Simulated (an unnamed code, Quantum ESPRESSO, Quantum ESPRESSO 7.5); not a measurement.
# Evanescent states of KZnF3, cubic perovskite type, lattice constant set to 4.068 Å

Wanted: the complex band structure of KZnF3, cubic perovskite type, lattice constant set to 4.068 Å, as for a tunnel barrier.

Calculated with Quantum ESPRESSO 7.5; plane-wave DFT, LDA, GBRV ultrasoft pseudopotentials (cross-check by the unnamed code with PAW datasets).

Report form: the programs' logs are mostly left out.

## 1. Starting point

The structure is cubic, space group Pm-3m (No. 221). Conventional cell: a = 4.068 Å, b = 4.068 Å, c = 4.068 Å, α = 90.00°, β = 90.00°, γ = 90.00°. K has 12 F at 2.88 Å nearest. Nearest to F lie 2 Zn at 2.03 Å and 4 K at 2.88 Å. Zn has 6 F at 2.03 Å nearest. Farther neighbours and most contacts between anions are not listed.

Structure file:

```cif
data_structure
_symmetry_space_group_name_H-M 'P 1'
_symmetry_Int_Tables_number 1
_cell_length_a 4.0680
_cell_length_b 4.0680
_cell_length_c 4.0680
_cell_angle_alpha 90.000
_cell_angle_beta 90.000
_cell_angle_gamma 90.000
_cell_volume 67.32
loop_
_atom_site_label
_atom_site_type_symbol
_atom_site_fract_x
_atom_site_fract_y
_atom_site_fract_z
_atom_site_occupancy
K1 K 0.00000 0.00000 0.00000 1
F2 F 0.50000 0.50000 0.00000 1
Zn3 Zn 0.50000 0.50000 0.50000 1
F4 F 0.50000 0.00000 0.50000 1
F5 F 0.00000 0.50000 0.50000 1
```

## 2. Self-consistent run

pwcond needs a cell whose third axis lies along the current and stands perpendicular to the other two.

scf.in

```
&control
  prefix = 'scf'
  outdir = './out'
  pseudo_dir = './pseudo'
  calculation = 'scf'
  tprnfor = .true.
/
&system
  ibrav = 0
  nat = 5
  ntyp = 3
  ecutwfc = 40
  ecutrho = 200
  occupations = 'fixed'
  nbnd = 29
/
&electrons
  conv_thr = 1e-09
  mixing_beta = 0.6
  electron_maxstep = 120
/
ATOMIC_SPECIES
  K   39.0983  k_lda_v1.4.uspp.F.UPF
  F   18.9984  f_lda_v1.4.uspp.F.UPF
  Zn  65.3800  zn_lda_v1.uspp.F.UPF
CELL_PARAMETERS angstrom
  4.06800000000000 0.00000000000000 0.00000000000000
  0.00000000000000 4.06800000000000 0.00000000000000
  0.00000000000000 0.00000000000000 4.06800000000000
ATOMIC_POSITIONS crystal
  K   0.000000000000 0.000000000000 0.000000000000
  F   0.500000000000 0.500000000000 0.000000000000
  Zn  0.500000000000 0.500000000000 0.500000000000
  F   0.500000000000 0.000000000000 0.500000000000
  F   0.000000000000 0.500000000000 0.500000000000
K_POINTS automatic
  6 6 6 0 0 0
```

Command:

```sh
$ OMP_NUM_THREADS=1 mpirun -n 2 pw.x -nk 2 -in scf.in > scf.out
```

Hardware: 2 MPI ranks of Intel Xeon 6975P-C (Granite Rapids), shared host.

Numbers from this step:

- free energy: -9038.8697 eV
- valence top, on the run's zero: 4.118 eV
- conduction bottom, on the run's zero: 7.686 eV
- gap by band count: 3.569 eV

The run needed 10 iterations to bring the estimated error under 1e-09 Ry.

## 3. Complex band structure

ikind = 0 solves one period of the crystal for all kz, real and complex, at each energy and k across. ewind and epsproj trim the two-dimensional plane-wave basis; nz1 sets the subslabs.

cbs.in

```
&inputcond
  outdir = './out'
  prefixl = 'scf'
  band_file = 'cbs'
  ikind = 0
  ewind = 4.0
  epsproj = 1e-05
  nz1 = 7
  energy0 = 7.44
  denergy = -0.24
/
4
  0.00000000 0.00000000 1.00000000
  0.50000000 0.00000000 1.00000000
  0.50000000 0.50000000 1.00000000
  0.25000000 0.00000000 1.00000000
40
```

Command:

```sh
$ OMP_NUM_THREADS=1 mpirun -n 2 pwcond.x -in cbs.in > cbs.out
```

Numbers from this step:

* peak of the smallest κ at the zone centre: 0.473 Å⁻¹
* energy of the peak at the zone centre: 0 eV
* peak of the smallest κ at (1/2, 0): 0.871 Å⁻¹
* peak of the smallest κ at (1/4, 0): 0.791 Å⁻¹

K across = (0, 0) in the cell's reciprocal vectors; values within 0.0025 1/Å of each other count once, columns are sorted by size at each energy, a dash where no further value was kept. The Im kz of the slowest decaying states by energy, zero at the highest filled level of the SCF mesh:

```tsv
energy (eV)	decay 1 (Å⁻¹)	decay 2 (Å⁻¹)	decay 3 (Å⁻¹)
-1.92	0.131	0.206	0.43
-1.68	0.132	0.364	0.422
-1.20	0.379	0.489	0.62
-0.96	0.418	0.601	0.672
-0.72	0.443	0.7	0.71
-0.24	0.469	0.763	0.894
0.00	0.473	0.781	0.944
0.24	0.473	0.796	0.961
0.72	0.464	0.816	0.989
0.96	0.454	0.823	0.976
1.20	0.442	0.828	0.958
1.68	0.41	0.832	0.921
1.92	0.39	0.832	0.903
2.16	0.366	0.831	0.886
2.64	0.307	0.826	0.852
2.88	0.268	0.821	0.836
3.36	0.152	0.804	0.809
3.60	0.788	0.801	0.959
3.84	0.771	0.793	0.944
4.32	0.737	0.772	0.912
4.56	0.719	0.76	0.896
4.80	0.7	0.747	0.879
5.28	0.661	0.718	0.844
5.52	0.64	0.701	0.826
5.76	0.618	0.682	0.806
6.24	0.57	0.64	0.765
6.48	0.075	0.544	0.616
6.72	0.117	0.516	0.589
7.20	0.148	0.454	0.525
7.44	0.146	0.418	0.487
```

K across = (0, 0) in the cell's reciprocal vectors. Re kz of states that move upwards against energy, zero at the highest filled level of the SCF mesh:

```tsv
energy (eV)	channel 1 (Å⁻¹)	channel 2 (Å⁻¹)	channel 3 (Å⁻¹)
-1.92	-0.112	-	-
-1.68	0.368	0.368	0.595
-1.44	-	-	-
-1.20	-	-	-
-0.96	-	-	-
-0.72	-	-	-
-0.48	-	-	-
-0.24	-	-	-
0.00	-	-	-
0.24	-	-	-
0.72	-	-	-
0.96	-	-	-
1.20	-	-	-
1.44	-	-	-
1.68	-	-	-
1.92	-	-	-
2.16	-	-	-
2.40	-	-	-
2.64	-	-	-
2.88	-	-	-
3.12	-	-	-
3.36	-	-	-
3.60	0.0602	-	-
3.84	0.179	-	-
4.08	0.249	-	-
4.32	0.306	-	-
4.56	0.357	-	-
4.80	0.404	-	-
5.28	0.494	-	-
5.52	0.538	-	-
5.76	0.584	-	-
6.00	0.635	-	-
6.24	0.699	-	-
6.48	-	-	-
6.72	-	-	-
6.96	-	-	-
7.20	-	-	-
7.44	-	-	-
```

K across = (1/2, 0) in the cell's reciprocal vectors; values within 0.0025 1/Å of each other count once, columns are sorted by size at each energy, a dash where no further value was kept. Im kz of the slowest decaying states against energy, zero at the highest filled level of the SCF mesh:

```tsv
energy (eV)	decay 1 (Å⁻¹)	decay 2 (Å⁻¹)	decay 3 (Å⁻¹)
-1.92	0.212	0.275	0.612
-1.68	0.047	0.198	0.312
-1.20	0.278	0.679	0.685
-0.96	0.414	0.77	0.777
-0.72	0.499	0.824	0.831
-0.24	0.613	0.881	0.911
0.00	0.656	0.899	0.939
0.24	0.223	0.693	0.911
0.72	0.384	0.752	0.925
0.96	0.442	0.777	0.928
1.20	0.494	0.799	0.929
1.68	0.588	0.836	0.924
1.92	0.634	0.852	0.919
2.16	0.68	0.866	0.912
2.64	0.781	0.89	0.894
2.88	0.841	0.883	0.9
3.36	0.857	0.917	1.00
3.60	0.843	0.924	0.968
3.84	0.827	0.909	0.93
4.32	0.778	0.791	0.939
4.56	0.714	0.771	0.942
4.80	0.652	0.75	0.945
5.28	0.528	0.704	0.938
5.52	0.462	0.678	0.915
5.76	0.388	0.651	0.892
6.24	0.171	0.589	0.843
6.48	0.554	0.816	0.95
6.72	0.516	0.788	0.949
7.20	0.422	0.726	0.932
7.44	0.362	0.691	0.907
```

K across = (1/2, 1/2) in the cell's reciprocal vectors; values within 0.0025 1/Å of each other count once, columns are sorted by size at each energy, a dash where no further value was kept. Im kz of the slowest decaying states against energy, zero at the highest filled level of the SCF mesh:

```tsv
energy (eV)	decay 1 (Å⁻¹)	decay 2 (Å⁻¹)	decay 3 (Å⁻¹)
-1.92	0.74	1.23	1.38
-1.68	0.378	0.663	1.08
-1.44	0.533	0.782	0.911
-1.20	0.232	0.621	0.822
-0.96	0.365	0.682	1.06
-0.72	0.445	0.73	1.13
-0.48	0.504	0.769	1.17
-0.24	0.55	0.802	1.19
0.00	0.587	0.743	0.831
0.24	0.181	0.618	0.857
0.72	0.308	0.666	0.9
0.96	0.352	0.684	0.919
1.20	0.39	0.7	0.936
1.44	0.423	0.713	0.952
1.68	0.452	0.723	0.967
1.92	0.479	0.731	0.98
2.16	0.503	0.738	0.993
2.40	0.525	0.742	1.00
2.64	0.546	0.745	1.01
2.88	0.565	0.746	1.02
3.12	0.583	0.745	1.03
3.36	0.599	0.743	1.04
3.60	0.615	0.739	1.04
3.84	0.63	0.734	1.05
4.08	0.644	0.727	1.05
4.32	0.658	0.718	1.05
4.56	0.67	0.708	1.06
4.80	0.683	0.696	1.05
5.28	0.666	0.707	0.992
5.52	0.649	0.719	0.964
5.76	0.629	0.731	0.935
6.00	0.607	0.743	0.906
6.24	0.582	0.755	0.876
6.48	0.554	0.767	0.846
6.72	0.523	0.778	0.815
6.96	0.487	0.783	0.789
7.20	0.446	0.749	0.797
7.44	0.398	0.587	0.717
```

K across = (1/4, 0) in the cell's reciprocal vectors; values within 0.0025 1/Å of each other count once, columns are sorted by size at each energy, a dash where no further value was kept. The Im kz of the slowest decaying states by energy, zero at the highest filled level of the SCF mesh:

```tsv
energy (eV)	decay 1 (Å⁻¹)	decay 2 (Å⁻¹)	decay 3 (Å⁻¹)
-1.92	0.223	0.549	0.561
-1.68	0.007	0.477	0.66
-1.20	0.362	0.653	0.697
-0.96	0.45	0.745	0.754
-0.72	0.509	0.778	0.829
-0.24	0.433	0.558	0.818
0.00	0.564	0.828	0.918
0.24	0.621	0.833	0.935
0.72	0.718	0.826	0.968
0.96	0.762	0.812	0.987
1.20	0.791	0.804	0.987
1.68	0.73	0.886	0.941
1.92	0.695	0.925	1.04
2.16	0.658	0.911	0.97
2.64	0.584	0.887	1.05
2.88	0.547	0.875	1.06
3.36	0.467	0.849	1.03
3.60	0.424	0.835	1.01
3.84	0.375	0.82	0.993
4.32	0.253	0.788	0.954
4.56	0.157	0.77	0.935
4.80	0.752	0.915	1.01
5.28	0.711	0.873	1.00
5.52	0.689	0.852	0.996
5.76	0.666	0.829	0.991
6.24	0.616	0.78	0.981
6.48	0.589	0.754	0.976
6.72	0.56	0.726	0.971
7.20	0.112	0.495	0.663
7.44	0.14	0.458	0.627
```

## 4. Complex band structure, with epsproj = 0.01

How much does a setting matter? One run is repeated with a change.

cbs.w.in, as its differences from the input of step 3:

```diff
@@ -3,6 +3,6 @@
   prefixl = 'scf'
-  band_file = 'cbs'
+  band_file = 'cbs.w'
   ikind = 0
   ewind = 4.0
-  epsproj = 1e-05
+  epsproj = 0.01
   nz1 = 7
```

Command:

```sh
$ OMP_NUM_THREADS=1 mpirun -n 2 pwcond.x -in cbs.w.in > cbs.w.out
```

The changed values were drawn from a wide range, not chosen for quality; the comparison shows what they did here together.

Beside the run it was changed from:

```tsv
quantity	this run	unchanged run	difference
peak of the smallest κ at the zone centre (Å⁻¹)	0.48	0.473	0.0070
```

At one or more of the first three k points this run gives no bounded stop band to compare.

The physical values in this table move by up to 1.5 %.

## 5. Complex band structure, with nenergy = 0

Another try, with an input changed as a hurried user might.

cbs.bad.in, as its differences from the input of step 3:

```diff
@@ -3,3 +3,3 @@
   prefixl = 'scf'
-  band_file = 'cbs'
+  band_file = 'cbs.bad'
   ikind = 0
@@ -16,2 +16,2 @@
   0.25000000 0.00000000 1.00000000
-40
+0
```

Command:

```sh
$ OMP_NUM_THREADS=1 mpirun -n 2 pwcond.x -in cbs.bad.in > cbs.bad.out
```

The run finished, but its numbers are not taken as the system's. The fault: no energies.

## 6. The same in the unnamed code

As a check, the same structure is run in the unnamed code.

Level of this step: plane-wave DFT, LDA, unnamed-code PAW (unnamed code).

input.yaml

```yaml
crystal:
  lattice:
    - [4.068, 0.0, 0.0]
    - [0.0, 4.068, 0.0]
    - [0.0, 0.0, 4.068]
  atoms:
    - { symbol: K, position: [0.0, 0.0, 0.0] }
    - { symbol: F, position: [0.5, 0.5, 0.0] }
    - { symbol: Zn, position: [0.5, 0.5, 0.5] }
    - { symbol: F, position: [0.5, 0.0, 0.5] }
    - { symbol: F, position: [0.0, 0.5, 0.5] }
kpoints:
  mp_grid: { grid: [6, 6, 6] }
hamiltonian:
  xc: lda
scf:
  occupations: { method: fixed }
  convergence: { dr2_threshold: 1.0e-09 }
output:
  transmission:
    leads: [[0, 0]]
    kpoints: [[0, 0], [0.5, 0], [0.5, 0.5], [0.25, 0]]
    e_range: [-1.92, 7.44]
    de: 0.24
```

Command:

```sh
$ dft run input.yaml --threads 2 --pin off --max-ram 4096MiB --backend cpu --events-out ev --progress --plain --runs-dir out
```

The job ended after 9.5 s (2 threads; peak memory 0.55 GiB).

This step gave:

| Item | Value |
| --- | --- |
| free energy | -7128.3461 eV |
| gap by band count | 3.596 eV |
| symmetry operations | 48 |
| slowest decay at the grid energy nearest mid-gap | 0.4139 Å⁻¹ |
| peak of the smallest κ at the zone centre | 0.4763 Å⁻¹ |
| energy of the peak at the zone centre | 0.24 eV |
| peak of the smallest κ at (1/2, 0) | 0.8720 Å⁻¹ |
| peak of the smallest κ at (1/4, 0) | 0.7920 Å⁻¹ |
| valence top, on the run's zero | 3.529 eV |

K across = (0, 0) in the cell's reciprocal vectors; values within 0.0025 1/Å of each other count once, columns are sorted by size at each energy, a dash where no further value was kept. Table of Im kz of the slowest decaying states by energy, zero at the highest filled level of the SCF mesh:

```tsv
energy (eV)	decay 1 (Å⁻¹)	decay 2 (Å⁻¹)	decay 3 (Å⁻¹)
-1.92	0.126	0.208	0.382
-1.68	0.136	0.401	0.425
-1.20	0.382	0.481	0.615
-0.96	0.421	0.594	0.674
-0.72	0.446	0.694	0.712
-0.24	0.472	0.764	0.887
0.00	0.476	0.783	0.946
0.24	0.476	0.797	0.963
0.72	0.467	0.818	0.991
0.96	0.457	0.824	0.978
1.20	0.446	0.829	0.959
1.68	0.414	0.834	0.922
1.92	0.394	0.834	0.904
2.16	0.371	0.833	0.887
2.64	0.312	0.827	0.854
2.88	0.274	0.823	0.838
3.36	0.162	0.805	0.811
3.60	0.789	0.803	0.961
3.84	0.772	0.794	0.945
4.32	0.738	0.774	0.914
4.56	0.720	0.762	0.898
4.80	0.702	0.749	0.881
5.28	0.663	0.720	0.846
5.52	0.642	0.703	0.828
5.76	0.620	0.684	0.808
6.24	0.572	0.642	0.767
6.48	0.0717	0.546	0.618
6.72	0.116	0.518	0.592
7.20	0.148	0.456	0.528
7.44	0.147	0.420	0.489
```

K across = (0, 0) in the cell's reciprocal vectors. The Re kz of states that move upwards by energy, zero at the highest filled level of the SCF mesh:

```tsv
energy (eV)	channel 1 (Å⁻¹)	channel 2 (Å⁻¹)	channel 3 (Å⁻¹)
-1.92	-0.0987	-	-
-1.44	-	-	-
-0.96	-	-	-
-0.48	-	-	-
-0.24	-	-	-
0.00	-	-	-
0.24	-	-	-
0.72	-	-	-
1.20	-	-	-
1.68	-	-	-
2.16	-	-	-
2.64	-	-	-
2.88	-	-	-
3.36	-	-	-
3.84	0.170	-	-
4.32	0.301	-	-
4.80	0.400	-	-
5.28	0.491	-	-
5.76	0.581	-	-
6.00	0.632	-	-
6.48	-	-	-
6.96	-	-	-
7.44	-	-	-
```

K across = (1/2, 0) in the cell's reciprocal vectors; values within 0.0025 1/Å of each other count once, columns are sorted by size at each energy, a dash where no further value was kept. The Im kz of the slowest decaying states by energy, zero at the highest filled level of the SCF mesh:

```tsv
energy (eV)	decay 1 (Å⁻¹)	decay 2 (Å⁻¹)	decay 3 (Å⁻¹)
-1.92	0.205	0.274	0.609
-1.68	0.0517	0.184	0.313
-1.20	0.276	0.680	0.684
-0.96	0.414	0.774	0.778
-0.72	0.499	0.825	0.834
-0.24	0.614	0.882	0.913
0.00	0.0285	0.656	0.899
0.24	0.228	0.693	0.912
0.72	0.388	0.753	0.926
0.96	0.446	0.778	0.929
1.20	0.498	0.800	0.930
1.68	0.592	0.838	0.925
1.92	0.638	0.853	0.920
2.16	0.685	0.868	0.913
2.64	0.787	0.892	0.895
2.88	0.848	0.884	0.902
3.36	0.858	0.919	1.01
3.60	0.844	0.926	0.967
3.84	0.828	0.908	0.932
4.32	0.777	0.792	0.941
4.56	0.713	0.772	0.945
4.80	0.652	0.752	0.947
5.28	0.528	0.705	0.939
5.52	0.462	0.680	0.916
5.76	0.389	0.653	0.893
6.24	0.175	0.591	0.844
6.48	0.556	0.817	0.952
6.72	0.518	0.789	0.951
7.20	0.425	0.727	0.933
7.44	0.366	0.693	0.908
```

K across = (1/2, 1/2) in the cell's reciprocal vectors; values within 0.0025 1/Å of each other count once, columns are sorted by size at each energy, a dash where no further value was kept. The Im kz of the slowest decaying states by energy, zero at the highest filled level of the SCF mesh:

```tsv
energy (eV)	decay 1 (Å⁻¹)	decay 2 (Å⁻¹)	decay 3 (Å⁻¹)
-1.92	0.745	1.22	1.38
-1.68	0.383	0.660	1.08
-1.20	0.231	0.624	0.836
-0.96	0.364	0.685	1.07
-0.72	0.445	0.733	1.13
-0.24	0.550	0.805	1.19
0.00	0.0131	0.284	0.588
0.24	0.184	0.619	0.859
0.72	0.311	0.667	0.903
0.96	0.355	0.686	0.922
1.20	0.393	0.701	0.939
1.68	0.455	0.725	0.970
1.92	0.482	0.733	0.983
2.16	0.506	0.739	0.995
2.64	0.549	0.747	1.02
2.88	0.568	0.748	1.03
3.36	0.603	0.745	1.04
3.60	0.619	0.741	1.05
3.84	0.634	0.736	1.05
4.32	0.662	0.720	1.06
4.56	0.675	0.710	1.06
4.80	0.688	0.698	1.05
5.28	0.669	0.713	0.992
5.52	0.652	0.726	0.963
5.76	0.632	0.738	0.935
6.24	0.585	0.764	0.876
6.48	0.558	0.776	0.846
6.72	0.526	0.788	0.815
7.20	0.451	0.740	0.751
7.44	0.403	0.579	0.717
```

K across = (1/4, 0) in the cell's reciprocal vectors; values within 0.0025 1/Å of each other count once, columns are sorted by size at each energy, a dash where no further value was kept. Im kz of the slowest decaying states against energy, zero at the highest filled level of the SCF mesh:

```tsv
energy (eV)	decay 1 (Å⁻¹)	decay 2 (Å⁻¹)	decay 3 (Å⁻¹)
-1.92	0.221	0.225	0.551
-1.68	0.00771	0.476	0.663
-1.44	0.199	0.490	0.600
-1.20	0.361	0.649	0.697
-0.96	0.450	0.745	0.751
-0.72	0.510	0.779	0.827
-0.48	0.260	0.549	0.802
-0.24	0.433	0.561	0.818
0.00	0.565	0.828	0.920
0.24	0.623	0.833	0.937
0.72	0.720	0.826	0.970
0.96	0.763	0.813	0.989
1.20	0.792	0.806	0.988
1.44	0.764	0.847	0.963
1.68	0.732	0.888	0.943
1.92	0.697	0.927	0.930
2.16	0.660	0.913	0.972
2.40	0.624	0.900	1.02
2.64	0.587	0.888	1.06
2.88	0.550	0.876	1.06
3.12	0.511	0.864	1.06
3.36	0.471	0.850	1.04
3.60	0.428	0.836	1.01
3.84	0.380	0.822	0.994
4.08	0.325	0.806	0.975
4.32	0.259	0.789	0.956
4.56	0.167	0.772	0.936
4.80	0.753	0.916	1.01
5.28	0.713	0.875	1.00
5.52	0.691	0.853	0.999
5.76	0.668	0.830	0.994
6.00	0.644	0.807	0.990
6.24	0.618	0.782	0.985
6.48	0.591	0.756	0.979
6.72	0.562	0.728	0.975
6.96	0.0388	0.531	0.697
7.20	0.110	0.497	0.665
7.44	0.140	0.460	0.629
```

## 7. Worked from the printed numbers

T falls as exp(−2κd). With κ = 0.401 1/Å, 10 Å of barrier pass exp(−2 × 0.401 × 10) = 3.3e-4 of that channel, interfaces aside.

## 8. Summary of results

```json
{"gap on the SCF mesh": "3.57 eV", "smallest κ at mid-gap among the four k points, at the zone centre": "0.401 Å⁻¹", "peak of the smallest κ in the stop band at the zone centre": "0.473 Å⁻¹", "peak of the smallest κ in the stop band at (1/2, 0)": "0.871 Å⁻¹", "peak of the smallest κ in the stop band at (1/4, 0)": "0.791 Å⁻¹", "energy of the peak at the zone centre, over the highest filled level": "0.00 eV", "peak at the zone centre by the unnamed code": "0.476 Å⁻¹"}
```

In words: With a gap of 3.57 eV on the mesh, the smallest κ at mid-gap among the four k points, at the zone centre is 0.401 Å⁻¹ (LDA, GBRV ultrasoft). For a barrier with the Fermi level at mid-gap the slowest state found, at the zone centre, loses a factor of ten in probability every 2.9 Å or so. Stop bands away from the zone centre are mostly wider than the gap, so their peaks can lie above the conduction bottom. At the zone centre pwcond's peak is 0.473 and the unnamed code's 0.476 1/Å, 1 % apart. A semilocal gap is too small, often by a third to a half and by more in narrow-gap crystals, so real barriers decay faster.

[Logs are printed without paths, hosts, clocks, repeated set-up lines and the standing remarks that a program may print on its own settings, such as how far it seeks lower states.]

[Hosts, paths, dates, database ids (printed as entryN), source tags and the programs' standing remarks are cut or masked in the printed files.]

[Maps of the electrostatic potential energy from the unnamed code leave out the sawtooth potential of an applied field or a dipole correction, so their vacuum need not be flat; planar profiles and work functions include it.]
